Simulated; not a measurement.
# What other settings do to the phonons of SnCl2 monolayer (1T)

Which inputs matter for the phonons of SnCl2 monolayer (1T), and which break the run?

Program: an electronic-structure code. Level of theory: DFT PBE, scalar-relativistic, plane waves, PAW. Results are calculated unless marked as measured.

Report form: the programs' logs are mostly left out.

### Step 1. Starting point

The cell holds 3 atoms: 1 Sn and 2 Cl. Cell: a = 4.297 Å, b = 4.297 Å, c = 29.200 Å, α = 90.0°, β = 90.0°, γ = 120.0°. Vacuum lies along c.

### Step 2. Modes at Γ

The cell comes from relaxations at this level that are not shown. The zone centre comes first: it holds the modes that light can see, as far as symmetry allows. The response to a homogeneous field gives the Born charges and the dielectric tensor, and its change with displacement the Raman tensors.

input.yaml reads:

```yaml
crystal:
  lattice:
    - [4.2967131704, 0.0, 0.0]
    - [-2.1483565852, 3.7210627583, 0.0]
    - [0.0, 0.0, 29.2]
  atoms:
    - { symbol: Sn, position: [0.0, 0.0, 0.3424657534] }
    - { symbol: Cl, position: [0.3333333333, 0.6666666667, 0.3934003927] }
    - { symbol: Cl, position: [0.6666666667, 0.3333333333, 0.2915311141] }
  periodic: [true, true, false]
kpoints:
  mp_grid: { grid: [9, 9, 1] }
hamiltonian:
  xc: pbe
scf:
  occupations: { method: fixed }
output:
  eigenvalues: true
phonons:
  method: dfpt
  dielectric: true
  raman: true
```

Run with:

```
> dft run input.yaml --threads 8 --pin off --max-ram 14336MiB --backend cpu --events-out ev --progress --plain --runs-dir out
```

The job ended after 2.2 min (8 threads of Arm Neoverse V2, shared host; peak memory 3.2 GiB; 16 min of CPU time).

Numbers from this step:

```
gap on the k-mesh                                       : 2.376 eV
sum-rule residual before enforcement                    : 4.35e-4 eV/Å²
miss of the charge sum rule                             : 1.62e-5 e
point group                                             : -3m
area per atom                                           : 5.329 Å²
highest optical mode at the zone centre (no LO-TO term) : 194.9 cm⁻¹
lowest optical zone-centre mode                         : 35.22 cm⁻¹
largest Born charge (third of the trace)                : 2.944 e
```

Without the LO-TO term. Patterns of degenerate modes are one choice out of their space. The modes at Γ (shares of kinetic energy by element, %):

| mode | frequency (cm⁻¹) | symmetry | Sn % | Cl % |
| --- | --- | --- | --- | --- |
| 1 | 0.0 | acoustic | 63 | 37 |
| 2 | 0.0 | acoustic | 63 | 37 |
| 3 | 0.0 | acoustic | 63 | 37 |
| 4 | 35.2 | Eu | 37 | 63 |
| 5 | 35.2 | Eu | 37 | 63 |
| 6 | 137.5 | Eg | 0 | 100 |
| 7 | 137.5 | Eg | 0 | 100 |
| 8 | 164.7 | A1g | 0 | 100 |
| 9 | 194.9 | A2u | 37 | 63 |

Displacements in mode 5 (35.2 cm⁻¹), the largest set to 1:
```
Sn1  0.00  0.60  0.00
Cl2  0.00 -1.00  0.00
Cl3  0.00 -1.00  0.00
```

Displacements in mode 6 (137.5 cm⁻¹), the largest set to 1:
```
Sn1  0.00  0.00  0.00
Cl2  0.00  1.00  0.00
Cl3  0.00 -1.00  0.00
```

Before it was imposed, the acoustic sum rule was missed by 4.3e-4 eV/Å² and the charge sum rule by 1.6e-5 e. Small misses are needed for a sound result but don't prove that mesh and cutoff are converged. The lowest optical mode is real, 35.2 cm⁻¹.

### Step 3. The dispersion

Stability and thermal properties need the whole zone. Linear response on a 3×3×1 q mesh gives force constants as far as a supercell of that size would, and the tensors from the zone-centre run are typed in so that the long-range dipole term is interpolated apart.

input.yaml, the sections that differ from step 2:

```yaml
phonons:
  method: dfpt
  qmesh: [3, 3, 1]
  temperatures: { t_max: 1000, t_step: 50 }
  qpath:
    path:
      - [0.0, 0.0, 0.0]
      - [0.5, 0.0, 0.0]
      - [0.33333333, 0.33333333, 0.0]
      - [0.0, 0.0, 0.0]
    npoints: 10
  isolated: true
  non_analytic_term:
    high_frequency_dielectric_tensor: [[1.7348, 0.0, 0.0], [0.0, 1.7348, 0.0], [0.0, 0.0, 1.1387]]
    born_effective_charges:
      - { species: Sn, tensor: [[4.155, 0.0, 0.0], [0.0, 4.155, 0.0], [0.0, 0.0, 0.5232]] }
      - { species: Cl, tensor: [[-2.0775, 0.0, 0.0], [0.0, -2.0775, 0.0], [0.0, 0.0, -0.2616]] }
      - { species: Cl, tensor: [[-2.0775, 0.0, 0.0], [0.0, -2.0775, 0.0], [0.0, 0.0, -0.2616]] }
    source: "zone-centre run at this cell"
# crystal, kpoints, hamiltonian, scf, output: as in step 2
```

Run time: 95 s. Hardware: 8 threads; peak memory 1.9 GiB.

Numbers from this step:

```yaml
sum_rule_residual_before_enforcement: 4.46e-5 eV/Å²
lowest_frequency_on_the_path: -75.10 cm⁻¹
highest_frequency_on_the_path_or_at_a_solved_wavevector: 194.9 cm⁻¹
lowest_mode_on_the_q_mesh_acoustic_modes_at_gamma_apart: -69.95 cm⁻¹
```

Frequencies (cm⁻¹) solved at each irreducible wavevector; negative means imaginary. Frequencies by wavevector, by row:

| q in reciprocal lattice units | star | mode 1 | mode 2 | mode 3 | mode 4 | mode 5 | mode 6 | mode 7 | mode 8 | mode 9 |
| --- | --- | --- | --- | --- | --- | --- | --- | --- | --- | --- |
| 0 0 0 | 1 | 0 | 0 | 0 | 35.2 | 35.2 | 137.5 | 137.5 | 164.7 | 194.9 |
| 0 0.3333 0 | 6 | -38.6 | -28 | 44.6 | 62.5 | 73.2 | 126.8 | 150.2 | 163.3 | 190.4 |
| 0.3333 0.3333 0 | 2 | -70 | 46.9 | 78.7 | 78.7 | 88.7 | 88.7 | 147.7 | 147.7 | 178.3 |

Symmetry leaves 3 wavevectors to solve. The lowest mode among them, the acoustic zeros apart, lies at q = (0.333, 0.333, 0) and is imaginary, 70.0i cm⁻¹, so the energy falls along it. Between them the interpolated path dips to 75i cm⁻¹.

### Step 4. Test: a supercell key

The change under test: a supercell key. Against the base run the input also has no typed dielectric and Born tensors, no q mesh and a cap on SCF iterations.

input.yaml, the sections that differ from step 3:

```yaml
scf:
  occupations: { method: fixed }
  max_iter: 70
phonons:
  method: dfpt
  supercell: [2, 2, 2]
# crystal, kpoints, hamiltonian, output: as in step 3
```

Wall time 0.01 s (8 threads); peak memory 0.14 GiB.

The program refused the input before any cycle.

The program's message: “Error: invalid value for `phonons.supercell`: set with method: dfpt — a finite-displacement knob: the key is read under method: fd alone, which displaces atoms in that supercell; dfpt displaces nothin …”

The fault put into the input: a supercell asked of linear response.

### Step 5. Test: first element's mass doubled

The change under test: first element's mass doubled. Force constants stay, and frequencies scale with the masses. Against the base run the input also has a 2×2×1 q mesh, no typed dielectric and Born tensors and a 10×10×1 k mesh.

input.yaml, the sections that differ from step 4:

```yaml
kpoints:
  mp_grid: { grid: [10, 10, 1] }
scf:
  occupations: { method: fixed }
phonons:
  method: dfpt
  qmesh: [2, 2, 1]
  temperatures: { t_max: 1000, t_step: 50 }
  qpath:
    path:
      - [0.0, 0.0, 0.0]
      - [0.5, 0.0, 0.0]
      - [0.33333333, 0.33333333, 0.0]
      - [0.0, 0.0, 0.0]
    npoints: 10
  masses: [{ species: Sn, mass: 237.42 }]
# crystal, hamiltonian, output: as in step 4
```

Run time: 50 s. Hardware: 8 threads; peak memory 1.7 GiB; 6.2 min of CPU time.

Numbers from this step:

```
gap on the k-mesh                                       : 2.394 eV
sum-rule residual before enforcement                    : 7.93e-5 eV/Å²
lowest frequency on the path                            : -66.53 cm⁻¹
highest frequency on the path or at a solved wavevector : 181.1 cm⁻¹
highest optical mode at the zone centre (no LO-TO term) : 175.7 cm⁻¹
lowest optical zone-centre mode                         : 31.76 cm⁻¹
lowest mode on the q mesh (acoustic modes at Γ apart)   : -66.53 cm⁻¹
```

Frequencies (cm⁻¹) solved at each irreducible wavevector; negative means imaginary. Frequencies by wavevector, by row:

| q in reciprocal lattice units | star | mode 1 | mode 2 | mode 3 | mode 4 | mode 5 | mode 6 | mode 7 | mode 8 | mode 9 |
| --- | --- | --- | --- | --- | --- | --- | --- | --- | --- | --- |
| 0 0 0 | 1 | 0 | 0 | 0 | 31.8 | 31.8 | 137.5 | 137.5 | 164.7 | 175.7 |
| 0 -0.5 0 | 3 | -66.5 | -45.8 | 29.4 | 41.1 | 67.4 | 124.5 | 138.2 | 149.2 | 181.1 |

With first element's mass doubled the lowest optical mode at Γ goes from 35.2 to 31.8 cm⁻¹ and the highest from 194.9 to 175.7 cm⁻¹.

### Step 6. Test: a typed displacement of 0.002 Å

The change under test: a typed displacement of 0.002 Å. A short step drowns in force noise and a long one picks up anharmonic terms. Against the base run the input also has finite displacements, to which this key belongs, in place of linear response, in a 2×2×1 supercell, no typed dielectric and Born tensors and a 10×10×1 k mesh.

input.yaml, as its differences from that of step 5:

```diff
@@ -19,4 +19,4 @@
 phonons:
-  method: dfpt
-  qmesh: [2, 2, 1]
+  method: fd
+  supercell: [2, 2, 1]
   temperatures: { t_max: 1000, t_step: 50 }
@@ -29,2 +29,2 @@
     npoints: 10
-  masses: [{ species: Sn, mass: 237.42 }]
+  amplitude: 0.002
```

Elapsed: 48 s, on 8 threads; peak memory 4.6 GiB.

This step gave:

```yaml
atoms_in_the_supercell: 12
sum_rule_residual_before_enforcement: 2.14e-4 eV/Å²
lowest_frequency_on_the_path: -67.92 cm⁻¹
highest_frequency_on_the_path_or_at_a_solved_wavevector: 194.9 cm⁻¹
highest_optical_mode_at_the_zone_centre_no_lo_to_term: 194.9 cm⁻¹
lowest_optical_zone_centre_mode: 35.23 cm⁻¹
```

Without the LO-TO term. Patterns of degenerate modes are one choice out of their space. The modes at Γ (shares of kinetic energy by element, %):

(Unchanged from step 2.)

With finite displacements and a typed displacement of 0.002 Å in place of linear response, the modes at Γ move by less than 0.1 cm⁻¹.

### Step 7. What came out

```json
{
 "highest optical mode at the zone centre (no LO-TO term), base": "195 cm⁻¹",
 "lowest optical zone-centre mode, base": "35.2 cm⁻¹",
 "highest optical mode at the zone centre (no LO-TO term), first element's mass doubled": "176 cm⁻¹",
 "lowest optical zone-centre mode, first element's mass doubled": "31.8 cm⁻¹",
 "highest optical mode at the zone centre (no LO-TO term), a typed displacement of 0.002 Å": "195 cm⁻¹",
 "lowest optical zone-centre mode, a typed displacement of 0.002 Å": "35.2 cm⁻¹"
}
```

With a supercell key the run was refused at the start: a supercell asked of linear response. With first element's mass doubled the lowest optical mode at Γ goes from 35.2 to 31.8 cm⁻¹ and the highest from 194.9 to 175.7 cm⁻¹. With finite displacements and a typed displacement of 0.002 Å in place of linear response, the modes at Γ move by less than 0.1 cm⁻¹. The base run itself has imaginary modes: it ran to its end, but the structure is not a minimum. In a sheet or slab the interpolated bending branch near Γ is rough, since the rotational sum rule isn't imposed. Dielectric tensors refer to the cell with its vacuum. Spin-orbit coupling is left out, which can matter for the heavy elements here. The starting cell was built on a prototype and not taken from a measurement. These are harmonic frequencies at zero temperature: anharmonic shifts, linewidths and thermal expansion are left out.

[Logs are printed without paths, hosts, clocks, repeated set-up lines and the standing remarks that a program may print on its own settings, such as how far it seeks lower states.]

[Hosts, paths, dates, database ids (printed as entryN), source tags and the programs' standing remarks are cut or masked in the printed files.]
